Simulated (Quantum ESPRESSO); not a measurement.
# Si (6H polytype, cell built by hand): band edges, effective masses and transport, part 4 of 7

How do electrons and holes move in Si (6H polytype, cell built by hand)? Find the band edges, their curvature and the transport coefficients against doping.

Quantum ESPRESSO 7.5; DFT PBEsol, scalar-relativistic, plane waves, GBRV ultrasoft pseudopotentials.

So far, gap on the ground-state mesh (eV): step 2 (a first look on a coarse mesh) 0.449; step 3 (relaxing the structure) 0.465. The relaxed cell has a = 3.835, c = 18.857 Å (conventional setting).

This is not the structure that Si takes at ambient pressure and room temperature (diamond type); it is a model or a phase of other conditions.

## 5. Band mesh and path

Transport needs the bands over the whole zone. They are solved at fixed density on 18×18×4 points, with empty bands.

The input, nscf.in:

```
 &control
  verbosity = 'high'
    calculation='nscf',
    prefix='x',
    outdir='./tmp',
    pseudo_dir='./pseudo',
 /
 &system
  nbnd = 42
    ibrav=0,
    nat=12,
    ntyp=1,
    ecutwfc=40.0,
    ecutrho=240.0,
    occupations='fixed',
 /
 &electrons
  diago_full_acc = .true.
  diago_thr_init = 1.0d-9
    conv_thr=1.0d-12,
    mixing_beta=0.7,
    electron_maxstep=100,
 /
ATOMIC_SPECIES
 Si     28.0850  Si.upf
CELL_PARAMETERS angstrom
     3.834985498    0.000000000    0.000000000
    -1.917492749    3.321194864    0.000000000
     0.000000000    0.000000000   18.856666683
ATOMIC_POSITIONS crystal
 Si     0.000000000   0.000000000   0.687181214
 Si     0.333333333   0.666666667   0.854600798
 Si     0.666666667   0.333333333   0.020801459
 Si     0.000000000   0.000000000   0.187181214
 Si     0.666666667   0.333333333   0.354600798
 Si     0.333333333   0.666666667   0.520801459
 Si     0.000000000   0.000000000   0.812818786
 Si     0.333333333   0.666666667   0.979198541
 Si     0.666666667   0.333333333   0.145399202
 Si     0.000000000   0.000000000   0.312818786
 Si     0.666666667   0.333333333   0.479198541
 Si     0.333333333   0.666666667   0.645399202
K_POINTS automatic
 18 18 4 0 0 0
```

On the command line:

```
OMP_NUM_THREADS=1 mpirun -n 4 pw.x -nk 4 -in nscf.in > nscf.out
```

Log:

```text
[banner, memory and clock lines left out]
Program PWSCF v.7.5

     Atomic positions and unit cell read from directory:
     ./tmp/x.save/

     Message from routine setup:
     using ibrav=0 with symmetry is DISCOURAGED, use correct ibrav instead

     G-vector sticks info

     bravais-lattice index     =            0
     lattice parameter (alat)  =       7.2471  a.u.
     unit-cell volume          =    1620.7634 (a.u.)^3
     number of atoms/cell      =           12
     number of atomic types    =            1
     number of electrons       =        48.00
     number of Kohn-Sham states=           42
     kinetic-energy cutoff     =      40.0000  Ry
     charge density cutoff     =     240.0000  Ry
     Exchange-correlation= SLA  PW   PSX  PSC
                           (   1   4  10   8   0   0   0)

     celldm(1)=   7.247072  celldm(2)=   0.000000  celldm(3)=   0.000000
     celldm(4)=   0.000000  celldm(5)=   0.000000  celldm(6)=   0.000000

     crystal axes: (cart. coord. in units of alat)
               a(1) = (   1.000000   0.000000   0.000000 )
               a(2) = (  -0.500000   0.866025   0.000000 )
               a(3) = (   0.000000   0.000000   4.917011 )

     reciprocal axes: (cart. coord. in units 2 pi/alat)
               b(1) = (  1.000000  0.577350 -0.000000 )
               b(2) = (  0.000000  1.154701  0.000000 )
               b(3) = (  0.000000 -0.000000  0.203376 )

     PseudoPot. # 1 for Si read from file:
     ./pseudo/Si.upf
     Pseudo is Ultrasoft + core correction, Zval =  4.0
     Using radial grid of  899 points,  6 beta functions with:
                l(1) =   0
                l(2) =   0
                l(3) =   1
                l(4) =   1
                l(5) =   2
                l(6) =   2
     Q(r) pseudized with  8 coefficients,  rinner =    0.900   0.900   0.900
                                                       0.900   0.900

     atomic species   valence    mass     pseudopotential
     Si                4.00    28.08500     Si( 1.00)

     24 Sym. Ops., with inversion, found (12 have fractional translation)

   Cartesian axes

     site n.     atom                  positions (alat units)
         1        Si     tau(   1) = (   0.0000000   0.0000000   3.3788777  )
         2        Si     tau(   2) = (  -0.0000000   0.5773503   4.2020817  )
         3        Si     tau(   3) = (   0.5000000   0.2886751   0.1022810  )
         4        Si     tau(   4) = (   0.0000000   0.0000000   0.9203721  )
         5        Si     tau(   5) = (   0.5000000   0.2886751   1.7435761  )
         6        Si     tau(   6) = (  -0.0000000   0.5773503   2.5607866  )
         7        Si     tau(   7) = (   0.0000000   0.0000000   3.9966391  )
         8        Si     tau(   8) = (  -0.0000000   0.5773503   4.8147302  )
         9        Si     tau(   9) = (   0.5000000   0.2886751   0.7149295  )
        10        Si     tau(  10) = (   0.0000000   0.0000000   1.5381335  )
        11        Si     tau(  11) = (   0.5000000   0.2886751   2.3562246  )
        12        Si     tau(  12) = (  -0.0000000   0.5773503   3.1734351  )

   Crystallographic axes

     site n.     atom                  positions (cryst. coord.)
         1        Si     tau(   1) = (  0.0000000  0.0000000  0.6871812  )
         2        Si     tau(   2) = (  0.3333333  0.6666667  0.8546008  )
         3        Si     tau(   3) = (  0.6666667  0.3333333  0.0208015  )
         4        Si     tau(   4) = (  0.0000000  0.0000000  0.1871812  )
         5        Si     tau(   5) = (  0.6666667  0.3333333  0.3546008  )
         6        Si     tau(   6) = (  0.3333333  0.6666667  0.5208015  )
         7        Si     tau(   7) = (  0.0000000  0.0000000  0.8128188  )
         8        Si     tau(   8) = (  0.3333333  0.6666667  0.9791985  )
         9        Si     tau(   9) = (  0.6666667  0.3333333  0.1453992  )
        10        Si     tau(  10) = (  0.0000000  0.0000000  0.3128188  )
        11        Si     tau(  11) = (  0.6666667  0.3333333  0.4791985  )
        12        Si     tau(  12) = (  0.3333333  0.6666667  0.6453992  )

     number of k points=   111
                       cart. coord. in units 2pi/alat
        k(    1) = (   0.0000000   0.0000000   0.0000000), wk =   0.0015432
        k(    2) = (   0.0000000   0.0000000   0.0508439), wk =   0.0030864
        k(    3) = (   0.0000000   0.0000000  -0.1016878), wk =   0.0015432
        k(    4) = (   0.0000000   0.0641500   0.0000000), wk =   0.0092593
        k(    5) = (   0.0000000   0.0641500   0.0508439), wk =   0.0185185
        k(    6) = (   0.0000000   0.0641500  -0.1016878), wk =   0.0092593
        [...]

                       cryst. coord.
        k(    1) = (   0.0000000   0.0000000   0.0000000), wk =   0.0015432
        k(    2) = (   0.0000000   0.0000000   0.2500000), wk =   0.0030864
        k(    3) = (   0.0000000   0.0000000  -0.5000000), wk =   0.0015432
        k(    4) = (   0.0000000   0.0555556   0.0000000), wk =   0.0092593
        k(    5) = (   0.0000000   0.0555556   0.2500000), wk =   0.0185185
        k(    6) = (   0.0000000   0.0555556  -0.5000000), wk =   0.0092593
        [...]

     Dense  grid:   101581 G-vectors     FFT dimensions: (  36,  36, 180)

     Smooth grid:    55505 G-vectors     FFT dimensions: (  30,  30, 144)

     Dynamical RAM for                 wfc:       4.44 MB

     Dynamical RAM for     wfc (w. buffer):       4.44 MB

     Dynamical RAM for           str. fact:       1.55 MB

     Dynamical RAM for           local pot:       0.00 MB

     Dynamical RAM for          nlocal pot:      22.82 MB

     Dynamical RAM for                qrad:       1.24 MB

     Dynamical RAM for          rho,v,vnew:       9.99 MB

     Dynamical RAM for           G-vectors:       6.24 MB

     Dynamical RAM for          h,s,v(r/c):       0.32 MB

     Dynamical RAM for          <psi|beta>:       0.14 MB

     Dynamical RAM for                 psi:       8.87 MB

     Dynamical RAM for                hpsi:       8.87 MB

     Dynamical RAM for                spsi:       8.87 MB

     Dynamical RAM for      wfcinit/wfcrot:       8.92 MB

     Dynamical RAM for           addusdens:      77.89 MB

     The potential is recalculated from file :
     ./tmp/x.save/charge-density

     Starting wfcs are   48 randomized atomic wfcs

     Band Structure Calculation
     Davidson diagonalization with overlap

     Computing kpt #:     1  of    28 on this pool

     Computing kpt #:     2  of    28 on this pool

     Computing kpt #:     3  of    28 on this pool

     Computing kpt #:     4  of    28 on this pool

     Computing kpt #:     5  of    28 on this pool

     Computing kpt #:     6  of    28 on this pool

     Computing kpt #:     7  of    28 on this pool

     Computing kpt #:     8  of    28 on this pool

     Computing kpt #:     9  of    28 on this pool

     Computing kpt #:    10  of    28 on this pool

     Computing kpt #:    11  of    28 on this pool

     Computing kpt #:    12  of    28 on this pool

     Computing kpt #:    13  of    28 on this pool

     Computing kpt #:    14  of    28 on this pool

     Computing kpt #:    15  of    28 on this pool

     Computing kpt #:    16  of    28 on this pool

[...]
Computing kpt #:    21  of    28 on this pool

     Computing kpt #:    22  of    28 on this pool

     Computing kpt #:    23  of    28 on this pool

     Computing kpt #:    24  of    28 on this pool

     Computing kpt #:    25  of    28 on this pool

     Computing kpt #:    26  of    28 on this pool

     Computing kpt #:    27  of    28 on this pool

     Computing kpt #:    28  of    28 on this pool

     ethr =  1.00E-09,  avg # of iterations = 45.4

     End of band structure calculation

          k = 0.0000 0.0000 0.0000 (  6941 PWs)   bands (ev):

    -5.8463  -5.4917  -5.4777  -4.4701  -4.4651  -3.5088  -0.8683   0.7603
     0.7820   3.7218   3.7313   4.9132   4.9132   5.1004   5.1004   5.1816
     5.1816   5.6918   5.6918   5.8047   5.8047   6.1200   6.2288   6.2288
     7.5112   7.6818   7.9186   8.3953   8.5500   8.5500   8.6612   8.7200
     8.9717   8.9717   9.3300   9.3300   9.4142   9.4142   9.5653   9.7703
     9.7703  10.0285

          k = 0.0000 0.0000 0.0508 (  6972 PWs)   bands (ev):

    -5.8235  -5.6421  -5.2850  -4.7707  -4.1501  -3.6047  -0.7295   0.1573
     1.4510   2.9426   4.5101   4.9273   4.9273   5.0364   5.0364   5.2703
     5.2703   5.5669   5.5669   5.8600   5.9292   5.9292   6.1881   6.1881
     7.5268   7.6380   7.9891   8.2955   8.5981   8.5981   8.7463   8.8096
     8.8827   8.8827   9.3734   9.3734   9.4163   9.4163   9.6914   9.8035
     9.8035   9.9891

          k = 0.0000 0.0000-0.1017 (  6984 PWs)   bands (ev):

    -5.7552  -5.7552  -5.0457  -5.0457  -3.8450  -3.8450  -0.3608  -0.3608
     2.1793   2.1793   4.9692   4.9692   4.9692   4.9692   5.2528   5.2528
     5.4100   5.4100   5.4100   5.4100   6.0787   6.0787   6.0787   6.0787
     7.5720   7.5720   8.1335   8.1335   8.7249   8.7249   8.7249   8.7249
     8.8428   8.8428   9.4117   9.4117   9.4117   9.4117   9.8941   9.8941
     9.8941   9.8941

          k = 0.0000 0.0642 0.0000 (  6955 PWs)   bands (ev):

    -5.8101  -5.4557  -5.4419  -4.4345  -4.4297  -3.4725  -0.8484   0.7752
     0.7971   3.7034   3.7125   4.5614   4.7730   4.8183   4.8549   5.0265
     5.0909   5.4224   5.5398   5.6421   5.7394   5.9338   6.0633   6.1798
     7.7947   7.9557   8.1880   8.4675   8.6467   8.7294   8.7655   8.8492
     8.9046   9.0716   9.2378   9.4053   9.4125   9.5910   9.6779   9.8772
     9.9021  10.0396

     [... levels at further points cut ...]
          k = 0.3333 0.5774-0.1017 (  6942 PWs)   bands (ev):

    -2.6348  -2.6348  -2.5225  -2.5225  -2.4870  -2.4870  -0.8619  -0.8619
    -0.6864  -0.6864  -0.4416  -0.4416   1.5037   1.5037   1.8489   1.8489
     2.2281   2.2281   3.3785   3.3785   3.7017   3.7017   3.9463   3.9463
     7.9768   7.9768   8.1631   8.1631   8.3962   8.3962  11.0547  11.0547
    11.0989  11.0989  11.2539  11.2539  12.1451  12.1451  12.1497  12.1497
    12.1582  12.1582

     highest occupied, lowest unoccupied level (ev):     6.2288    6.6937

     XML data file, pseudopotentials, collected wavefunctions
```

It took 3.1 min on 4 MPI ranks of Arm Neoverse V1, shared host; peak memory 0.15 GiB; 13 min of CPU time.

Numbers from this step:

```
gap on the band mesh : 0.4649 eV
```

[end of part 4 of 7]

[Launcher and loader lines and one remark on files are left out of these logs.]

[Logs are printed without paths, hosts, clocks, repeated set-up lines and the standing remarks that a program may print on its own settings, such as how far it seeks lower states.]

[Hosts, paths, dates, database ids (printed as entryN), source tags and the programs' standing remarks are cut or masked in the printed files.]
